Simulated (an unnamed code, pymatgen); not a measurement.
# Na2MgSiS4: how the pattern answers Si on site 2 exchanged with S on site 1

Space group I-42m (no. 121), a = 7.2606 Å, c = 6.2862 Å.

| site | atom | x | y | z |
| --- | --- | --- | --- | --- |
| 8i | S | 0.1659 | 0.1659 | 0.2104 |
| 2a | Si | 0 | 0 | 0 |
| 2b | Mg | 0 | 0 | 1/2 |
| 4c | Na | 1/2 | 0 | 0 |

A made-up structure: cell and coordinates come from a PBE relaxation of a made-up starting structure.

The pattern is calculated, not measured: kinematic powder X-ray diffraction, neutral independent atoms without anomalous dispersion, Lorentz-polarisation factor of an unpolarised beam without monochromator (pymatgen; isotropic B of 0.71 Å² (S), 0.76 Å² (Si), 0.53 Å² (Mg) and 0.83 Å² (Na)).

Radiation: X-rays of λ = 0.6887 Å; lines of intensity 0.1 or more. Sites are counted in the order of the table. The series: Si on site 2 exchanged with S on site 1. At x = 0.5 the mixed sites hold 0.875 S, 0.125 Si (multiplicity 8); 0.5 Si, 0.5 S (multiplicity 2), and the other members scale with x.

The cell is held, so positions stay and only intensities move (strongest line of each pattern = 100).

```csv
2θ (°),hkl,x = 0,0.15,0.25,0.5
7.69,110,21.5,22.3,22.8,24.2
8.31,101,8.6,9.3,9.7,10.9
10.89,200,6.3,6.8,7.1,8.0
12.58,002,0.4,0.3,0.3,0.2
13.71,211,100.0,100.0,100.0,100.0
14.76,112,12.0,11.9,11.8,11.6
15.42,220,34.7,35.3,35.8,36.9
16.66,202,77.4,78.6,79.4,81.5
17.25,310,9.8,9.6,9.5,9.2
17.54,301,2.3,2.2,2.1,2.0
19.70,103,3.2,3.1,3.1,2.9
19.95,222,14.0,14.3,14.5,15.0
```

Among lines that reach an intensity of 2 and stay in both lists, at x = 0.5 101 rises most in proportion (8.6 to 10.9) and 301 falls most (2.3 to 2.0). Each list is scaled to its own strongest line, so a change of that line moves all others; ratios of lines are what counts.

The contrast between Si and S is 2 electrons for X-rays and 1.30 fm for neutrons (4.1491 and 2.847 fm).

**Question.** A further sample has I(101) = 10.42 and I(301) = 2.05. What is x?

The ratio I(101)/I(301) runs 3.764 at 0, 4.214 at 0.15, 4.542 at 0.25, 5.482 at 0.5. The sample's 5.083 interpolates to 0.399 on a logarithmic scale of the ratio; the value used was 0.4.

The same ends with neutrons of λ = 1 Å (no thermal factor), 2θ from 2° to 40°, the lines of either list (24 at most); a dash means under 0.1:

| 2θ (°) | hkl | x = 0 | 0.5 |
| --- | --- | --- | --- |
| 11.18 | 110 | 12.9 | 11.0 |
| 12.08 | 101 | - | 0.1 |
| 15.83 | 200 | 30.6 | 26.4 |
| 18.31 | 002 | 4.2 | 2.9 |
| 19.96 | 211 | 45.1 | 53.9 |
| 21.50 | 112 | 4.5 | 5.4 |
| 22.46 | 220 | 47.1 | 46.4 |
| 24.29 | 202 | 100.0 | 100.0 |
| 25.16 | 310 | 2.4 | 4.1 |
| 25.58 | 301 | 3.1 | 4.7 |
| 28.76 | 103 | 4.0 | 5.7 |
| 29.13 | 222 | 33.5 | 31.6 |
| 31.29 | 312 | 14.0 | 13.1 |
| 31.98 | 400 | 7.5 | 6.4 |
| 33.00 | 213 | 9.5 | 10.8 |
| 33.98 | 330 | 10.5 | 10.8 |
| 34.30 | 411 | 15.6 | 18.7 |
| 35.87 | 420 | 39.4 | 38.8 |
| 36.80 | 303 | 4.1 | 4.0 |
| 37.09 | 402 | 46.1 | 46.2 |
| 37.10 | 004 | 12.6 | 12.7 |
| 38.86 | 332 | 5.3 | 7.3 |
| 38.87 | 114 | 5.8 | 6.2 |

Wall times in the study that this comes from, which may hold more runs than are used here (Na2MgSiS4), all on 4 threads of Arm Neoverse V1, shared host:

| program | run | level | atoms | k-mesh | cutoff | runs | wall time |
| --- | --- | --- | --- | --- | --- | --- | --- |
| pymatgen | X-ray powder pattern | – | – | – | – | 4 | 1.4 s each |
| pymatgen | neutron powder pattern | – | – | – | – | 2 | 1.4 s each |
| unnamed code | cell relaxation | PBE | 8 | 6×6×6 | 420 eV | 1 | 18 s |

[Logs are printed without paths, hosts, clocks, repeated set-up lines and the standing remarks that a program may print on its own settings, such as how far it seeks lower states.]

[A formula made up here can match a known compound.]
